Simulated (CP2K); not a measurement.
# Inner-shell spectrum of thionyl fluoride, part 2 of 3

Where do the core excitations of thionyl fluoride lie (O K and S L₂,₃ edges), and which settings decide that?

CP2K 2026.2; core excitations of thionyl fluoride by linear-response TDDFT with core-valence separation.

So far. Step 2 (Geometry): The optimisation converged. Bond lengths (Å): O1–S2 1.435, S2–F3 1.617, S2–F4 1.624. Step 4 (GW2X correction, O K edge): Against PBEh(45%) in aug-cc-pVTZ, the leading line moves by +2.77 eV, to 531.07 eV.

### 6. GW2X correction, S L₂,₃ edge

Level of this step: core excitations by linear-response TDDFT with core-valence separation, all-electron GAPW, PBEh(45%), GW2X correction of the core level, spin-orbit coupling (CP2K).

Changed: GW2X switched on. The orbitals of the earlier run with this functional and basis are copied in, so most of the SCF is skipped.

File run.inp:

```
&GLOBAL
  PROJECT mol
  RUN_TYPE ENERGY
  PRINT_LEVEL LOW
  PREFERRED_DIAG_LIBRARY SCALAPACK
&END GLOBAL
&FORCE_EVAL
  &DFT
    BASIS_SET_FILE_NAME EMSL_BASIS_SETS
    POTENTIAL_FILE_NAME POTENTIAL
    AUTO_BASIS RI_XAS MEDIUM
    CHARGE 0
    &MGRID
      CUTOFF 300
      REL_CUTOFF 50
      NGRIDS 5
    &END MGRID
    &QS
      METHOD GAPW
    &END QS
    &POISSON
      PERIODIC NONE
      PSOLVER WAVELET
    &END POISSON
    &SCF
      SCF_GUESS RESTART
      EPS_SCF 1.0E-07
      MAX_SCF 60
    &END SCF
    &RELATIVISTIC
      METHOD ZORA
      ZORA_TYPE MP
      TRANSFORMATION ATOM
    &END RELATIVISTIC
    &XC
      &XC_FUNCTIONAL
        &HYB_GGA_XC_PBEH
          _BETA 0.45
        &END HYB_GGA_XC_PBEH
      &END XC_FUNCTIONAL
      &HF
        FRACTION 0.45
        &MEMORY
          MAX_MEMORY 3000
        &END MEMORY
      &END HF
    &END XC
    &XAS_TDP
      &DONOR_STATES
        DEFINE_EXCITED BY_INDEX
        ATOM_LIST 2
        STATE_TYPES 2p
        N_SEARCH 8
        LOCALIZE
      &END DONOR_STATES
      TAMM_DANCOFF T
      N_EXCITED 16
      EXCITATIONS RCS_SINGLET
      EXCITATIONS RCS_TRIPLET
      SOC
      GRID S 150 200
      &KERNEL
        RI_REGION 3
        &XC_FUNCTIONAL
          &HYB_GGA_XC_PBEH
            _BETA 0.45
          &END HYB_GGA_XC_PBEH
        &END XC_FUNCTIONAL
        &EXACT_EXCHANGE
          FRACTION 0.45
        &END EXACT_EXCHANGE
      &END KERNEL
      &GW2X
      &END GW2X
    &END XAS_TDP
    &LOCALIZE
    &END LOCALIZE
  &END DFT
  &SUBSYS
    &CELL
      ABC 11 11 11
      PERIODIC NONE
    &END CELL
    &TOPOLOGY
      &CENTER_COORDINATES
      &END CENTER_COORDINATES
    &END TOPOLOGY
    &COORD
      O     1.373863   -0.097624   -0.260377
      S     0.163533    0.003782    0.503095
      F    -0.677904    1.210606   -0.168106
      F    -0.859493   -1.116763   -0.074612
    &END COORD
    &KIND O
      BASIS_SET aug-cc-pVTZ
      POTENTIAL ALL
    &END KIND
    &KIND S
      BASIS_SET aug-cc-pVTZ
      POTENTIAL ALL
    &END KIND
    &KIND F
      BASIS_SET aug-cc-pVTZ
      POTENTIAL ALL
    &END KIND
  &END SUBSYS
&END FORCE_EVAL
```

Launch:

```
OMP_NUM_THREADS=2 cp2k.psmp -i run.inp -o run.out
```

Numbers of over 12 decimals in the logs are rounded to 6 here.

Output:

```text
 [... SCF ...]
 Total energy:                                              -674.625383
 [...]
  # Start of calculations for donor state of type 2p for atom   2 of kind S
    The following localized MO(s) have been associated with the donor state(s)
    based on the overlap with the components of a minimal STO basis:
                                             Spin   MO index     overlap(sum)
                                                1          6          1.29444
[...]
First SOC XAS excitation energy (eV):                    167.887122
    Ionization potentials for XPS (GW2X + SOC):              177.115354
                                                             176.094759
                                                             176.052498
  !===========================================================================!
  !     End of TDDFPT driven X-rays absorption spectroscopy calculations      !
  !===========================================================================!
 ENERGY| Total FORCE_EVAL ( QS ) energy [hartree]           -673.139568
```

Run time: 33 s. Hardware: 2 threads of Arm Neoverse V1, shared host; peak memory 2.3 GiB; 58 s of CPU time.

The closing ENERGY line (-673.140 Ha) differs from the SCF total energy (-674.625 Ha); it is printed after the GW2X step and isn't used here.

The lowest line over the strength cut lies at 168.28 eV, against 165.38 eV (PBEh(45%), aug-cc-pVTZ).

Core ionisation energies at this level: S2 176.05/176.09/177.12 eV; the 2p½ level lies 1.04 eV above the 2p3/2 pair.

### 7. Another functional, O K edge

Changed: functional from PBEh(45%) to BHandHLYP.

File run.inp:

```
&GLOBAL
  PROJECT mol
  RUN_TYPE ENERGY
  PRINT_LEVEL LOW
  PREFERRED_DIAG_LIBRARY SCALAPACK
&END GLOBAL
&FORCE_EVAL
  &DFT
    BASIS_SET_FILE_NAME EMSL_BASIS_SETS
    POTENTIAL_FILE_NAME POTENTIAL
    AUTO_BASIS RI_XAS MEDIUM
    CHARGE 0
    &MGRID
      CUTOFF 300
      REL_CUTOFF 50
      NGRIDS 5
    &END MGRID
    &QS
      METHOD GAPW
    &END QS
    &POISSON
      PERIODIC NONE
      PSOLVER WAVELET
    &END POISSON
    &SCF
      SCF_GUESS ATOMIC
      EPS_SCF 1.0E-07
      MAX_SCF 60
    &END SCF
    &XC
      &XC_FUNCTIONAL
        &HYB_GGA_XC_BHANDHLYP
        &END HYB_GGA_XC_BHANDHLYP
      &END XC_FUNCTIONAL
      &HF
        FRACTION 0.5
        &MEMORY
          MAX_MEMORY 3000
        &END MEMORY
      &END HF
    &END XC
    &XAS_TDP
      &DONOR_STATES
        DEFINE_EXCITED BY_INDEX
        ATOM_LIST 1
        STATE_TYPES 1s
        N_SEARCH 8
        LOCALIZE
      &END DONOR_STATES
      TAMM_DANCOFF T
      N_EXCITED 30
      GRID O 150 200
      &KERNEL
        RI_REGION 3
        &XC_FUNCTIONAL
          &HYB_GGA_XC_BHANDHLYP
          &END HYB_GGA_XC_BHANDHLYP
        &END XC_FUNCTIONAL
        &EXACT_EXCHANGE
          FRACTION 0.5
        &END EXACT_EXCHANGE
      &END KERNEL
    &END XAS_TDP
    &LOCALIZE
    &END LOCALIZE
  &END DFT
  &SUBSYS
    &CELL
      ABC 11 11 11
      PERIODIC NONE
    &END CELL
    &TOPOLOGY
      &CENTER_COORDINATES
      &END CENTER_COORDINATES
    &END TOPOLOGY
    &COORD
      O     1.373863   -0.097624   -0.260377
      S     0.163533    0.003782    0.503095
      F    -0.677904    1.210606   -0.168106
      F    -0.859493   -1.116763   -0.074612
    &END COORD
    &KIND O
      BASIS_SET aug-cc-pVTZ
      POTENTIAL ALL
    &END KIND
    &KIND S
      BASIS_SET aug-cc-pVTZ
      POTENTIAL ALL
    &END KIND
    &KIND F
      BASIS_SET aug-cc-pVTZ
      POTENTIAL ALL
    &END KIND
  &END SUBSYS
&END FORCE_EVAL
```

Output:

```text
 [... SCF ...]
 Total energy:                                              -673.090768
 [...]
  # Start of calculations for donor state of type 1s for atom   1 of kind O
    The following localized MO(s) have been associated with the donor state(s)
    based on the overlap with the components of a minimal STO basis:
                                             Spin   MO index     overlap(sum)
                                                1          4          0.99869
    The next best overlap for spin 1 is 0.00000 for MO with index    1
    Mulliken population analysis retricted to the associated MO(s) yields:
                                                  Spin  MO index     charge
                                                     1         4      0.999
    Calculations done:
    First singlet XAS excitation energy (eV):                530.857635
  !===========================================================================!
  !     End of TDDFPT driven X-rays absorption spectroscopy calculations      !
  !===========================================================================!
 ENERGY| Total FORCE_EVAL ( QS ) energy [hartree]           -673.090768
```

It took 59 s on 2 threads; peak memory 2.1 GiB; 1.7 min of CPU time.

Against PBEh(45%) in aug-cc-pVTZ, the leading line moves by +2.56 eV, to 530.86 eV; the strength of O1's goes from 0.0293 to 0.0312. The next line of O1 over the strength cut lies 2.01 eV higher, against 1.95.

### 8. Another functional, S L₂,₃ edge

Changed: functional from PBEh(45%) to PBE.

File run.inp:

```
&GLOBAL
  PROJECT mol
  RUN_TYPE ENERGY
  PRINT_LEVEL LOW
  PREFERRED_DIAG_LIBRARY SCALAPACK
&END GLOBAL
&FORCE_EVAL
  &DFT
    BASIS_SET_FILE_NAME EMSL_BASIS_SETS
    POTENTIAL_FILE_NAME POTENTIAL
    AUTO_BASIS RI_XAS MEDIUM
    CHARGE 0
    &MGRID
      CUTOFF 300
      REL_CUTOFF 50
      NGRIDS 5
    &END MGRID
    &QS
      METHOD GAPW
    &END QS
    &POISSON
      PERIODIC NONE
      PSOLVER WAVELET
    &END POISSON
    &SCF
      SCF_GUESS ATOMIC
      EPS_SCF 1.0E-07
      MAX_SCF 60
    &END SCF
    &RELATIVISTIC
      METHOD ZORA
      ZORA_TYPE MP
      TRANSFORMATION ATOM
    &END RELATIVISTIC
    &XC
      &XC_FUNCTIONAL
        &PBE
        &END PBE
      &END XC_FUNCTIONAL
    &END XC
    &XAS_TDP
      &DONOR_STATES
        DEFINE_EXCITED BY_INDEX
        ATOM_LIST 2
        STATE_TYPES 2p
        N_SEARCH 8
        LOCALIZE
      &END DONOR_STATES
      TAMM_DANCOFF T
      N_EXCITED 16
      EXCITATIONS RCS_SINGLET
      EXCITATIONS RCS_TRIPLET
      SOC
      GRID S 150 200
      &KERNEL
        RI_REGION 3
        &XC_FUNCTIONAL
          &PBE
          &END PBE
        &END XC_FUNCTIONAL
      &END KERNEL
    &END XAS_TDP
    &LOCALIZE
    &END LOCALIZE
  &END DFT
  &SUBSYS
    &CELL
      ABC 11 11 11
      PERIODIC NONE
    &END CELL
    &TOPOLOGY
      &CENTER_COORDINATES
      &END CENTER_COORDINATES
    &END TOPOLOGY
    &COORD
      O     1.373863   -0.097624   -0.260377
      S     0.163533    0.003782    0.503095
      F    -0.677904    1.210606   -0.168106
      F    -0.859493   -1.116763   -0.074612
    &END COORD
    &KIND O
      BASIS_SET aug-cc-pVTZ
      POTENTIAL ALL
    &END KIND
    &KIND S
      BASIS_SET aug-cc-pVTZ
      POTENTIAL ALL
    &END KIND
    &KIND F
      BASIS_SET aug-cc-pVTZ
      POTENTIAL ALL
    &END KIND
  &END SUBSYS
&END FORCE_EVAL
```

Output:

```text
 [... SCF ...]
 Total energy:                                              -674.599791
 [...]
  # Start of calculations for donor state of type 2p for atom   2 of kind S
    The following localized MO(s) have been associated with the donor state(s)
    based on the overlap with the components of a minimal STO basis:
                                             Spin   MO index     overlap(sum)
                                                1          6          1.30697
[...]
1         8      1.010
    Calculations done:
    First singlet XAS excitation energy (eV):                158.009826
    First triplet XAS excitation energy (eV):                157.813032
    First SOC XAS excitation energy (eV):                    157.457709
  !===========================================================================!
  !     End of TDDFPT driven X-rays absorption spectroscopy calculations      !
  !===========================================================================!
 ENERGY| Total FORCE_EVAL ( QS ) energy [hartree]           -674.599791
```

Run time: 34 s. Hardware: 2 threads; peak memory 1.1 GiB; 58 s of CPU time.

The lowest line over the strength cut lies at 157.54 eV, against 165.38 eV (PBEh(45%), aug-cc-pVTZ).

### 9. Another basis, O K edge

Changed: basis from aug-cc-pVTZ to 6-311G**.

File run.inp:

```
&GLOBAL
  PROJECT mol
  RUN_TYPE ENERGY
  PRINT_LEVEL LOW
  PREFERRED_DIAG_LIBRARY SCALAPACK
&END GLOBAL
&FORCE_EVAL
  &DFT
    BASIS_SET_FILE_NAME EMSL_BASIS_SETS
    POTENTIAL_FILE_NAME POTENTIAL
    AUTO_BASIS RI_XAS MEDIUM
    CHARGE 0
    &MGRID
      CUTOFF 300
      REL_CUTOFF 50
      NGRIDS 5
    &END MGRID
    &QS
      METHOD GAPW
    &END QS
    &POISSON
      PERIODIC NONE
      PSOLVER WAVELET
    &END POISSON
    &SCF
      SCF_GUESS ATOMIC
      EPS_SCF 1.0E-07
      MAX_SCF 60
    &END SCF
    &XC
      &XC_FUNCTIONAL
        &HYB_GGA_XC_PBEH
          _BETA 0.45
        &END HYB_GGA_XC_PBEH
      &END XC_FUNCTIONAL
      &HF
        FRACTION 0.45
        &MEMORY
          MAX_MEMORY 3000
        &END MEMORY
      &END HF
    &END XC
    &XAS_TDP
      &DONOR_STATES
        DEFINE_EXCITED BY_INDEX
        ATOM_LIST 1
        STATE_TYPES 1s
        N_SEARCH 8
        LOCALIZE
      &END DONOR_STATES
      TAMM_DANCOFF T
      N_EXCITED 30
      GRID O 150 200
      &KERNEL
        RI_REGION 3
        &XC_FUNCTIONAL
          &HYB_GGA_XC_PBEH
            _BETA 0.45
          &END HYB_GGA_XC_PBEH
        &END XC_FUNCTIONAL
        &EXACT_EXCHANGE
          FRACTION 0.45
        &END EXACT_EXCHANGE
      &END KERNEL
    &END XAS_TDP
    &LOCALIZE
    &END LOCALIZE
  &END DFT
  &SUBSYS
    &CELL
      ABC 11 11 11
      PERIODIC NONE
    &END CELL
    &TOPOLOGY
      &CENTER_COORDINATES
      &END CENTER_COORDINATES
    &END TOPOLOGY
    &COORD
      O     1.373863   -0.097624   -0.260377
      S     0.163533    0.003782    0.503095
      F    -0.677904    1.210606   -0.168106
      F    -0.859493   -1.116763   -0.074612
    &END COORD
    &KIND O
      BASIS_SET 6-311G**
      POTENTIAL ALL
    &END KIND
    &KIND S
      BASIS_SET 6-311G**
      POTENTIAL ALL
    &END KIND
    &KIND F
      BASIS_SET 6-311G**
      POTENTIAL ALL
    &END KIND
  &END SUBSYS
&END FORCE_EVAL
```

Output:

```text
 [... SCF ...]
 Total energy:                                              -672.740119
 [...]
  # Start of calculations for donor state of type 1s for atom   1 of kind O
    The following localized MO(s) have been associated with the donor state(s)
    based on the overlap with the components of a minimal STO basis:
                                             Spin   MO index     overlap(sum)
                                                1          4          0.99931
    The next best overlap for spin 1 is 0.00000 for MO with index    1
    Mulliken population analysis retricted to the associated MO(s) yields:
                                                  Spin  MO index     charge
                                                     1         4      1.000
    Calculations done:
    First singlet XAS excitation energy (eV):                527.996436
  !===========================================================================!
  !     End of TDDFPT driven X-rays absorption spectroscopy calculations      !
  !===========================================================================!
 ENERGY| Total FORCE_EVAL ( QS ) energy [hartree]           -672.740119
```

The job ended after 24 s (2 threads; peak memory 1.1 GiB).

Against PBEh(45%) in aug-cc-pVTZ, the leading line moves by -0.30 eV, to 528.00 eV; the strength of O1's goes from 0.0293 to 0.0305. The next line of O1 over the strength cut lies 2.08 eV higher, against 1.95.

| atom | energy (eV) | states | strength, one atom |
| --- | --- | --- | --- |
| O1 (bonded to S) | 528.00 | 1 | 0.0305 |
|  | 530.08 | 1 | 0.0209 |
|  | 531.05 | 1 | 0.0356 |
|  | 537.20 | 1 | 0.0151 |

[end of part 2 of 3]

[Banner, clock and machine lines of the logs are left out without a mark of their own.]

[Logs are printed without paths, hosts, clocks, repeated set-up lines and the standing remarks that a program may print on its own settings, such as how far it seeks lower states.]

[Hosts, paths, dates, database ids (printed as entryN), source tags and the programs' standing remarks are cut or masked in the printed files.]
